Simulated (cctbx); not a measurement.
## Diagnosing a refinement

Cell a = 6.5310 Å, b = 6.9640 Å, c = 11.1570 Å, α = 90.00°, β = 125.15°, γ = 90.00°; space group P2_1/c (no. 14). The compound is Gd2CoPdS6.

The data are simulated with cctbx, not measured: Mo Kα, λ = 0.71073 Å, to d = 0.75 Å, 70 % of the full sphere, strongest reflection 20000 counts, noise from counting, a 3 % proportional error and a noise floor of 8 counts (s.d.); no absorption.

An anisotropic refinement with weights 1/σ² prints:

```text
Rint 0.025, 1007 unique reflections to 0.75 A
cycle     R1     wR2    GooF  max shift (A)
   1  0.0225  0.0586   1.727   0.00074
   2  0.0152  0.0363   1.071   0.00000
final R1 0.0152 wR2 0.0363 GooF 1.071  parameters 48  data/parameter 21.0
atom        x        y        z      Ueq    occ   su(xyz)  su(Uiso or U11)
Gd1    0.24550  0.07692  0.75560   0.0048  1.000  0.00003  0.0001
Pd1    0.00000  0.50000  0.50000   0.0087  1.000  0.00000  0.0002
Co1    0.50000  0.50000  0.00000   0.0042  1.000  0.00000  0.0003
S1     0.74696  0.30778  0.55199   0.0086  1.000  0.00016  0.0004
S2     0.86440  0.80102  0.55323   0.0067  1.000  0.00015  0.0004
S3     0.35180  0.45721  0.74594   0.0067  1.000  0.00016  0.0004
difference map: max 0.80 min -0.97 rms 0.22
Q1    0.0066  0.0895  0.5493    4    0.85  1.90 A from Gd1
Q2    0.2296  0.6119  0.4566    4    0.82  0.60 A from S1
Q3    0.3742  0.0015  0.4497    4    0.81  0.68 A from Co1
Q4    0.4778  0.5527  0.0020    4    0.77  0.40 A from Co1
Q5    0.2327  0.0765  0.6629    4    0.74  0.99 A from Gd1
Q6    0.1351  0.5903  0.8992    4    0.72  1.64 A from S1
```

Q: Accept it or mend it, and why?

It can stand. The set-up had a fault (anomalous dispersion left out), but the figures of merit move little: R1 = 0.0152, wR2 = 0.0363, GooF = 1.07 against R1 = 0.0137, wR2 = 0.0319, GooF = 0.94 for the right model.

The compound is Gd2CoPdS6. The right model at the same level gives:

```text
Rint 0.025, 1007 unique reflections to 0.75 A
cycle     R1     wR2    GooF  max shift (A)
   1  0.0138  0.0323   0.953   0.00015
   2  0.0137  0.0319   0.941   0.00000
final R1 0.0137 wR2 0.0319 GooF 0.941  parameters 48  data/parameter 21.0
atom        x        y        z      Ueq    occ   su(xyz)  su(Uiso or U11)
Gd1    0.24550  0.07691  0.75559   0.0049  1.000  0.00003  0.0001
Pd1    0.00000  0.50000  0.50000   0.0068  1.000  0.00000  0.0002
Co1    0.50000  0.50000  0.00000   0.0060  1.000  0.00000  0.0003
S1     0.74707  0.30779  0.55199   0.0097  1.000  0.00014  0.0003
S2     0.86449  0.80098  0.55327   0.0078  1.000  0.00013  0.0003
S3     0.35173  0.45716  0.74588   0.0077  1.000  0.00014  0.0003
difference map: max 0.71 min -0.73 rms 0.20
Q1    0.2838  0.2351  0.6082    4    0.75  1.50 A from S2
Q2    0.1351  0.5889  0.8920    4    0.73  1.66 A from S1
Q3    0.1585  0.5690  0.0825    4    0.72  1.95 A from Gd1
Q4    0.0096  0.0888  0.5505    4    0.68  1.89 A from Gd1
Q5    0.1492  0.0464  0.8029    4    0.68  1.05 A from Gd1
Q6    0.3681  0.5350  0.4911    4    0.67  1.26 A from S1
```

Isotropic U is held between 0.0001 and 1 Å² by the program, and listed peak heights are interpolated, so they can pass the grid's maximum.

This is a model crystal, built by substitution and not relaxed, with assumed displacement parameters.

Measured cost of the runs behind these results (cctbx, Gd2CoPdS6), all on 1 thread of Intel Xeon at 2.60GHz (Ice Lake), shared host:

| run | wall time |
| --- | --- |
| refinement | 0.33 s |
| refinement (altered settings) | 0.33 s |

[Middle refinement cycles are left out of these outputs.]

[Logs are printed without paths, hosts, clocks, repeated set-up lines and the standing remarks that a program may print on its own settings, such as how far it seeks lower states.]
